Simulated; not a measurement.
# Ag(111) / 4 layers Al(111) / Ag(111): conductance against the span of the density's k-mesh, part 2 of 2

Aim: how far does the span of the density's k-mesh move the conductance of Ag(111) / 4 layers Al(111) / Ag(111), and what does each rung cost?

unnamed code; plane-wave DFT, PBE, PAW files; ballistic transport by layer matching (Landauer), zero bias.

So far, junction conductance per cell (G₀): step 4 (rung 3) 0.698; step 5 (k-mesh 11×11×1) 0.694. Also lead conductance per cell (G₀): step 4 0.806; step 5 0.806.

## Step 6: Rung 5

This rung of a ladder sets the span of the density's k-mesh to 40 Å.

Contents of input.yaml:

```yaml
crystal:
  lattice:
    - [2.8893797293, 0.0, 0.0]
    - [-1.4446898646, 2.5022762467, 0.0]
    - [0.0, 0.0, 28.0476291493]
  atoms:
    - { symbol: Ag, position: [0.0, 0.0, 0.0420564722] }
    - { symbol: Ag, position: [0.3333333333, 0.6666666667, 0.1261694165] }
    - { symbol: Ag, position: [0.6666666667, 0.3333333333, 0.2102823609] }
    - { symbol: Ag, position: [0.0, 0.0, 0.2943953052] }
    - { symbol: Al, position: [0.3333333333, 0.6666666667, 0.3773388331] }
    - { symbol: Al, position: [0.6666666667, 0.3333333333, 0.4591129444] }
    - { symbol: Al, position: [0.0, 0.0, 0.5408870556] }
    - { symbol: Al, position: [0.3333333333, 0.6666666667, 0.6226611669] }
    - { symbol: Ag, position: [0.6666666667, 0.3333333333, 0.7056046948] }
    - { symbol: Ag, position: [0.0, 0.0, 0.7897176391] }
    - { symbol: Ag, position: [0.3333333333, 0.6666666667, 0.8738305835] }
    - { symbol: Ag, position: [0.6666666667, 0.3333333333, 0.9579435278] }
kpoints:
  mp_grid: { grid: [16, 16, 1] }
hamiltonian:
  xc: pbe
scf:
  occupations: { method: fermi_dirac, width: 0.1 }
output:
  transmission:
    leads: [[0, 1]]
    kmesh: [18, 18]
    e_range: [-0.27, 0.27]
    de: 0.036
```

The run is started by

```
> dft run input.yaml --threads 4 --pin off --max-ram 8192MiB --backend cpu --events-out ev --progress --plain --runs-dir out
```

Numbers of over 12 decimals in the logs are rounded to 6 here.

Output:

```text
[...]
Crystal: 12 atoms, lattice volume = 202.785 Å³
Basis set: ecut = 420 eV, 3957 PW (Γ)
Bands: 99, of which v1, the nominal top of the filled ones, is band 82 counted from 1 (81 counted from 0)
Symmetry: 12 space group operations
[...]
k-points: 30 of 256
[...]
--- Transmission ---
  basis      : 61 plane waves across, 35 finite elements along
  points     : 37, standing for a mesh of 18 x 18
[...]
filled         : 41.3 meV under the level at which it is neutral
    channels       : 8.055556e-1 a spin
[...]
slowest decay  : 0.0590 /Å at (0.0556, 0.0000)
  junction   : crystal 0 to crystal 0, 0.70 to 26.39 Å
    transmission   : 6.924232e-1 a spin
[...]
resistance     : 1.8834e-4 Ω µm² beyond half of each lead's own
[key lines of the parts left out:]
SCF converged after 10 iterations
Free energy (F): -62874.580535 eV
Fermi energy:    14.298762 eV
```

Run time: 15 s. Hardware: 4 threads of Intel Xeon Platinum 8488C (Sapphire Rapids), shared host; peak memory 0.96 GiB; 54 s of CPU time.

Numbers from this step:

| Quantity | Value |
| --- | --- |
| free energy | -62874.5805 eV |
| energy at zero smearing | -62874.5320 eV |
| Fermi energy | 14.30 eV |
| step of the lead's potential | 10.6 meV |
| ballistic conductance of the lead | 8.64e14 S/m² |
| lead conductance per cell | 0.8058 G₀ |
| junction conductance per cell | 0.6931 G₀ |
| estimated errors of the junction's conductance | 0, 0, 8.5, 0.7, 0.3 % (energy step, band edges, k-mesh, leads' steps, distance from neutral) |
| area resistance that the stack adds (contact term taken off, spin by spin) | 0.1883 fΩ m² |

The conductance of the junction is 7.4e14 S/m², 0.10 % under the 7.4e14 S/m² of the last finished run, within the error estimates, leads' steps apart, of 8.5 and 8.5 %.

## Step 7: Rung 6

This rung of a ladder sets the span of the density's k-mesh to 60 Å.

Edit input.yaml of step 6 so:

```diff
@@ -19,3 +19,3 @@
 kpoints:
-  mp_grid: { grid: [16, 16, 1] }
+  mp_grid: { grid: [24, 24, 1] }
 hamiltonian:
```

Output:

```text
[...]
Crystal: 12 atoms, lattice volume = 202.785 Å³
Basis set: ecut = 420 eV, 3957 PW (Γ)
Bands: 99, of which v1, the nominal top of the filled ones, is band 82 counted from 1 (81 counted from 0)
Symmetry: 12 space group operations
[...]
k-points: 61 of 576
[...]
--- Transmission ---
  basis      : 61 plane waves across, 35 finite elements along
  points     : 37, standing for a mesh of 18 x 18
[...]
filled         : 18.6 meV over the level at which it is neutral
    channels       : 8.055556e-1 a spin
[...]
slowest decay  : 0.0709 /Å at (0.0556, 0.0000)
  junction   : crystal 0 to crystal 0, 0.70 to 26.39 Å
    transmission   : 6.931483e-1 a spin
[...]
resistance     : 1.8641e-4 Ω µm² beyond half of each lead's own
[key lines of the parts left out:]
SCF converged after 9 iterations
Free energy (F): -62874.562037 eV
Fermi energy:    14.331590 eV
```

Run time: 21 s. Hardware: 4 threads; peak memory 1.2 GiB; 77 s of CPU time.

Numbers from this step:

- free energy: -62874.5620 eV
- energy at zero smearing: -62874.5056 eV
- Fermi energy: 14.33 eV
- step of the lead's potential: 3.4 meV
- ballistic conductance of the lead: 8.63e14 S/m²
- lead conductance per cell: 0.8056 G₀
- conductance of the junction: 7.44e14 S/m²
- junction conductance per cell: 0.6939 G₀
- estimated errors of the junction's conductance: 0, 0, 8.6, 0.2, 0.1 % (energy step, band edges, k-mesh, leads' steps, distance from neutral)
- area resistance that the stack adds (contact term taken off, spin by spin): 0.1864 fΩ m²

The conductance of the junction is 7.4e14 S/m², 0.11 % over the 7.4e14 S/m² of the last finished run, within the error estimates, leads' steps apart, of 8.5 and 8.6 %.

## Step 8: The ladder

Times are for 4 threads of Intel Xeon Platinum 8488C (Sapphire Rapids), shared host. The runs compared:

| no. | rung (Å) | conductance of the junction (S/m²) | area resistance that the stack adds (contact term taken off, spin by spin) (fΩ m²) | time | memory (GiB) |
| --- | --- | --- | --- | --- | --- |
| 1 | 18 | 7.48e14 | 0.1789 | 11 s | 0.76 |
| 2 | 27 | 7.43e14 | 0.1866 | 11 s | 0.82 |
| 3 | 40 | 7.43e14 | 0.1883 | 15 s | 0.96 |
| 4 | 60 | 7.44e14 | 0.1864 | 21 s | 1.2 |

The runs together. Transmission, zone mean against energy, zero at the Fermi level:

| energy (eV) | 18 | 27 | 40 | 60 |
| --- | --- | --- | --- | --- |
| -0.270 | 0.741 | 0.732 | 0.735 | 0.739 |
| -0.234 | 0.739 | 0.720 | 0.730 | 0.731 |
| -0.198 | 0.735 | 0.707 | 0.719 | 0.718 |
| -0.162 | 0.729 | 0.703 | 0.706 | 0.704 |
| -0.126 | 0.717 | 0.701 | 0.700 | 0.701 |
| -0.090 | 0.705 | 0.699 | 0.697 | 0.699 |
| -0.054 | 0.702 | 0.696 | 0.695 | 0.696 |
| -0.018 | 0.699 | 0.695 | 0.694 | 0.695 |
| 0.018 | 0.697 | 0.693 | 0.692 | 0.693 |
| 0.054 | 0.695 | 0.691 | 0.691 | 0.692 |
| 0.090 | 0.693 | 0.688 | 0.689 | 0.689 |
| 0.126 | 0.691 | 0.682 | 0.686 | 0.686 |
| 0.162 | 0.688 | 0.675 | 0.681 | 0.680 |
| 0.198 | 0.683 | 0.668 | 0.675 | 0.674 |
| 0.234 | 0.677 | 0.664 | 0.670 | 0.668 |
| 0.270 | 0.671 | 0.663 | 0.666 | 0.664 |

## Step 9: Results

| Quantity | Value |
| --- | --- |
| conductance, span of the density's k-mesh 18 | 0.7482×10¹⁵ S/m² |
| conductance, span of the density's k-mesh 27 | 0.7435×10¹⁵ S/m² |
| conductance, span of the density's k-mesh 40 | 0.7427×10¹⁵ S/m² |
| conductance, span of the density's k-mesh 60 | 0.7436×10¹⁵ S/m² |

In words: Over the ladder the conductance spans 7.2 %. Distance from the last rung (60, 21 s): 8: 2.9 % in 9.6 s; 12: 4.0 % in 9.1 s; 18: 0.62 % in 11 s; 27: 0.013 % in 11 s; 40: 0.11 % in 15 s. From 18 on, every rung lies within 2 % of the last, at 51 % of its time. The area resistance, a difference of two terms and so more sensitive, spans 0.179 to 0.188 fΩ m² over the rungs at advised settings. The last rung is a reference, not a proven limit, and errors from the settings that all rungs share don't show in this ladder. Among the rungs at advised settings, the program's error estimate for the conductance, leads' steps apart, is near 8.6 %. Al(111) is stretched by 0.94 % in plane to fit Ag(111), at its own atomic volume.

[Logs are printed without paths, hosts, clocks, repeated set-up lines and the standing remarks that a program may print on its own settings, such as how far it seeks lower states.]

[Hosts, paths, dates, database ids (printed as entryN), source tags and the programs' standing remarks are cut or masked in the printed files.]
